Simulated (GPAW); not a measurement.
Entries from a set of simulations; values are calculated unless marked as measured.

1T-PbSSe monolayer in an electric field. The cell holds 3 atoms: 1 Se, 1 Pb and 1 S. Its edges and angles: a = 3.923 Å, b = 3.923 Å, c = 17.209 Å, α = 90.0°, β = 90.0°, γ = 120.0°. Vacuum lies along c. The calculation used GPAW, PAW setups; slab in vacuum (and 2 further levels or steps) in GPAW 26.7.0, with mode pw, cutoff 400 eV, PBE, k mesh (9, 9), fermi-dirac smearing, smearing width 0.05 eV, nbands 200, dipole on, probe 4.8 Å, vac 7 Å in one of its runs. The work function, upper and lower face is 6.264 and 5.902 eV. The dipole along the normal is -0.0266 e Å and the induced dipole per field is 0.383 e Å per V/Å. The out-of-plane polarisability per area, α/(ε0 A) is 5.20 Å. It took 10 runs, 18 min in all on 1 thread of Arm Neoverse V1, shared host (the runs of this entry). The field induces 0.383 e Å per V/Å, a polarisable thickness α/(ε0 A) of 5.20 Å beside 3.21 Å between the outermost nuclei. A perfect conductor would give the distance between its two image planes; a dielectric of thickness t gives t(1 - 1/ε). The two faces differ by 0.36 eV, the step that the slab's dipole makes (e p/(ε0 A) gives 0.36 eV), so the dipole layer is needed. The relaxation of atoms and cell ran in a fully periodic cell without the dipole layer, so the atoms of this polar layer felt a small spurious field. The layer's cell and atoms come from the relaxation; spin-orbit coupling and temperature are left out.

```xyz
3
Lattice="3.9226 0.0000 0.0000 -1.9613 3.3971 0.0000 0.0000 0.0000 17.2089" Properties=species:S:1:pos:R:3
Se    1.9613    1.1324    7.0000
Pb    0.0000    0.0000    8.6854
S     0.0000    2.2647   10.2089
```

[Logs are printed without paths, hosts, clocks, repeated set-up lines and the standing remarks that a program may print on its own settings, such as how far it seeks lower states.]

[Hosts, paths, dates, database ids (printed as entryN), source tags and the programs' standing remarks are cut or masked in the printed files.]
